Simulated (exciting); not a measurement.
**Core excitons at the S K edge of CdS (Greenockite)**

Wanted: the near-edge spectrum and the bound core excitons at the S K edge of CdS (Greenockite).

Calculated with exciting sodium; X-ray absorption, core-level Bethe-Salpeter equation, exchange and statically screened direct term, Tamm-Dancoff, all-electron LAPW+lo PBE.

The database entry behind the starting cell differs from later determinations by our own check (about 0.35 % long), so it need not match the best structure at ambient conditions.

### 1. The starting structure

The structure is hexagonal, space group P6_3mc (No. 186). The conventional cell has a = 4.150 Å, b = 4.150 Å, c = 6.737 Å, α = 90.00°, β = 90.00°, γ = 120.00°. Nearest to Cd lie 4 S at 2.53 to 2.54 Å. S has 4 Cd at 2.53 to 2.54 Å nearest. Farther neighbours and most contacts between anions are not listed.

As a file:

```xyz
4
Lattice="4.1500 0.0000 0.0000 -2.0750 3.5940 0.0000 0.0000 0.0000 6.7370" Properties=species:S:1:pos:R:3 pbc="T T T"
Cd    2.0750    1.1980    3.3685
Cd    0.0000    2.3960    0.0000
S     2.0750    1.1980    5.8949
S     0.0000    2.3960    2.5264
```

Differences between curves are given as r.m.s. difference over r.m.s. height.

### 2. Ground state

The species files are the program's own, with muffin-tin radii set in the input.

The input, input.xml:

```
<input>
  <title>CdS</title>
  <structure speciespath="." autormt="false" epslat="1.0e-5">
    <crystal>
      <basevect>7.8423634158 0.0000000000 0.0000000000</basevect>
      <basevect>-3.9211817079 6.7916859437 0.0000000000</basevect>
      <basevect>0.0000000000 0.0000000000 12.7310848993</basevect>
    </crystal>
    <species speciesfile="Cd.xml" rmt="2.300">
      <atom coord="0.6666666667 0.3333333333 0.5000000000"/>
      <atom coord="0.3333333333 0.6666666667 0.0000000000"/>
    </species>
    <species speciesfile="S.xml" rmt="2.300">
      <atom coord="0.6666666667 0.3333333333 0.8750000000"/>
      <atom coord="0.3333333333 0.6666666667 0.3750000000"/>
    </species>
  </structure>
  <groundstate do="fromscratch" xctype="GGA_PBE" ngridk="4 4 2" rgkmax="7" gmaxvr="14" nempty="8" swidth="0.001" maxscl="100" epsengy="1e-5"/>
</input>
```

Started as:

```
OMP_NUM_THREADS=1 mpirun -n 4 exciting
```

Log:

```text
EXCITING SODIUM started
********************************************************************************
* Ground-state run starting from atomic densities                              *
********************************************************************************
+ Starting initialization                                                      +
 Lattice vectors (cartesian) :
      7.8423634158      0.0000000000      0.0000000000
     -3.9211817079      6.7916859437      0.0000000000
      0.0000000000      0.0000000000     12.7310848993
 Reciprocal lattice vectors (cartesian) :
      0.8011851752      0.4625644766     -0.0000000000
      0.0000000000      0.9251289531      0.0000000000
      0.0000000000     -0.0000000000      0.4935310193
 Unit cell volume                           :     678.0941120122
 Brillouin zone volume                      :       0.3658049953
 Species :    1 (Cd)
     parameters loaded from                 :    Cd.xml
     name                                   :    cadmium
     nuclear charge                         :     -48.00000000
     electronic charge                      :      48.00000000
     atomic mass                            :  204912.71750000
     muffin-tin radius                      :       2.30000000
     # of radial points in muffin-tin       :     400
     atomic positions (lattice) :
       1 :   0.00000000  0.00000000  0.00000000
       2 :   0.66666667  0.33333333  0.50000000
 Species :    2 (S)
     parameters loaded from                 :    S.xml
     name                                   :    sulphur
     nuclear charge                         :     -16.00000000
     electronic charge                      :      16.00000000
     atomic mass                            :   58452.74216000
     muffin-tin radius                      :       2.30000000
     # of radial points in muffin-tin       :     300
     atomic positions (lattice) :
       1 :   0.00000000  0.00000000  0.37500000
       2 :   0.66666667  0.33333333  0.87500000
 Total number of atoms per unit cell        :       4
 Spin treatment                             :    spin-unpolarised
 Number of Bravais lattice symmetries       :      24
 Number of crystal symmetries               :      12
 k-point grid                               :       4    4    2
 Total number of k-points                   :       8
 k-point set is reduced with crystal symmetries
 R^MT_min * |G+k|_max (rgkmax)              :       7.00000000
 Species with R^MT_min                      :       1 (Cd)
 Maximum |G+k| for APW functions            :       3.04347826
 Maximum |G| for potential and density      :      14.00000000
 G-vector grid sizes                        :      36    36    60
 Total number of G-vectors                  :   31395
 Maximum angular momentum used for
     APW functions                          :       8
     computing H and O matrix elements      :       8
     potential and density                  :       8
     inner part of muffin-tin               :       2
 Total nuclear charge                       :    -128.00000000
 Total electronic charge                    :     128.00000000
 Total core charge                          :      80.00000000
 Total valence charge                       :      48.00000000
 Number of empty states                     :       8
 Total number of valence states             :      33
 Maximum Hamiltonian size                   :     368
 Maximum number of plane-waves              :     336
 Total number of local-orbitals             :      32
 Exchange-correlation type                  :      20
     Perdew-Burke-Ernzerhof, Phys. Rev. Lett. 77, 3865 (1996)
     Generalised gradient approximation (GGA)
 Smearing scheme                            :    Gaussian
 Smearing width                             :       0.00100000
 Using multisecant Broyden potential mixing
+ Ending initialization                                                        +
********************************************************************************
* Groundstate module started                                                   *
********************************************************************************
 Output level for this task is set to normal
+ Self-consistent loop started                                                 +
 Density and potential initialised from atomic data
+ SCF iteration number :    1                                                  +
 Total energy                               :    -11983.97630335
 _______________________________________________________________
 Fermi energy                               :         0.10829184
 Kinetic energy                             :     12543.10236742
 Coulomb energy                             :    -24166.16128365
 Exchange energy                            :      -354.52131571
 Correlation energy                         :        -6.39607142
 DOS at Fermi energy (states/Ha/cell)       :         0.00000000
 Electron charges :
     core                                   :        80.00000000
     core leakage                           :         0.00249898
     valence                                :        48.00000000
     interstitial                           :         6.05024305
     charge in muffin-tin spheres :
                  atom     1    Cd          :        45.80371458
                  atom     2    Cd          :        45.80371458
                  atom     3     S          :        15.17116389
                  atom     4     S          :        15.17116389
     total charge in muffin-tins            :       121.94975695
     total charge                           :       128.00000000
 Estimated fundamental gap                  :         0.06722084
        valence-band maximum at    1      0.0000  0.0000  0.0000
     conduction-band minimum at    1      0.0000  0.0000  0.0000
[... further iterations ...]
| Convergence targets achieved. Performing final SCF iteration                 +
 Total energy                               :    -11990.49725369
 _______________________________________________________________
 Fermi energy                               :         0.11053863
 Kinetic energy                             :     12536.22856546
 Coulomb energy                             :    -24165.88768034
 Exchange energy                            :      -354.43588167
 Correlation energy                         :        -6.40225714
 DOS at Fermi energy (states/Ha/cell)       :         0.00000000
 Electron charges :
     core                                   :        80.00000000
     core leakage                           :         0.00244954
     valence                                :        48.00000000
     interstitial                           :         6.39926800
     charge in muffin-tin spheres :
                  atom     1    Cd          :        45.95832570
                  atom     2    Cd          :        45.95832570
                  atom     3     S          :        14.84204030
                  atom     4     S          :        14.84204030
     total charge in muffin-tins            :       121.60073200
     total charge                           :       128.00000000
 Estimated fundamental gap                  :         0.04260540
        valence-band maximum at    1      0.0000  0.0000  0.0000
     conduction-band minimum at    1      0.0000  0.0000  0.0000
+ Self-consistent loop stopped                                                 +
 STATE.OUT is written
********************************************************************************
* Groundstate module stopped                                                   *
********************************************************************************
 Total time spent (seconds)                 :        38.92
| EXCITING SODIUM stopped                                                      =
```

Wall time 40 s (4 MPI ranks of Intel Xeon at 2.70GHz, shared host).

The mesh shows a gap of 1.16 eV. Core levels (Dirac, from the valence top):

| atom | level | energy (eV) |
| --- | --- | --- |
| S | 1s1/2 | -2398.5 |
| S | 2s1/2 | -204.5 |
| S | 2p1/2 | -150.2 |
| S | 2p3/2 | -148.9 |

### 3. A richer basis for the empty states

Each species file gets more local orbitals, built from u and its energy derivative at 0.15 Ha and u at 0.9 Ha.

input.xml is that of step 2.

The input, SPECIES.xml, added lines:

```
<lo l="L">  <!-- L = 0, 1, 2 -->
  <wf matchingOrder="0" trialEnergy="0.1500" searchE="false"/>
  <wf matchingOrder="1" trialEnergy="0.1500" searchE="false"/>
  <wf matchingOrder="0" trialEnergy="0.9000" searchE="false"/>
</lo>
```

Started as:

```
OMP_NUM_THREADS=1 mpirun -n 4 exciting
```

Log:

```text
EXCITING SODIUM started
********************************************************************************
* Ground-state run starting from atomic densities                              *
********************************************************************************
+ Starting initialization                                                      +
[... lattice and species ...]
 Spin treatment                             :    spin-unpolarised
 Number of Bravais lattice symmetries       :      24
[...]
valence-band maximum at    1      0.0000  0.0000  0.0000
     conduction-band minimum at    1      0.0000  0.0000  0.0000
+ Self-consistent loop stopped                                                 +
 STATE.OUT is written
********************************************************************************
* Groundstate module stopped                                                   *
********************************************************************************
 Total time spent (seconds)                 :        46.49
| EXCITING SODIUM stopped                                                      =
[key lines of the parts left out:]
Total energy                               :    -11990.49850654
Fermi energy                               :         0.11102358
```

Run time: 48 s. Hardware: 4 MPI ranks.

Against the first ground state the total energy moves by -9 meV an atom and the gap by -0.01 eV.

(Part 1 of 3 ends here.)

[Banner, clock and machine lines of the logs are left out without a mark of their own.]

[Logs are printed without paths, hosts, clocks, repeated set-up lines and the standing remarks that a program may print on its own settings, such as how far it seeks lower states.]

[Hosts, paths, dates, database ids (printed as entryN), source tags and the programs' standing remarks are cut or masked in the printed files.]
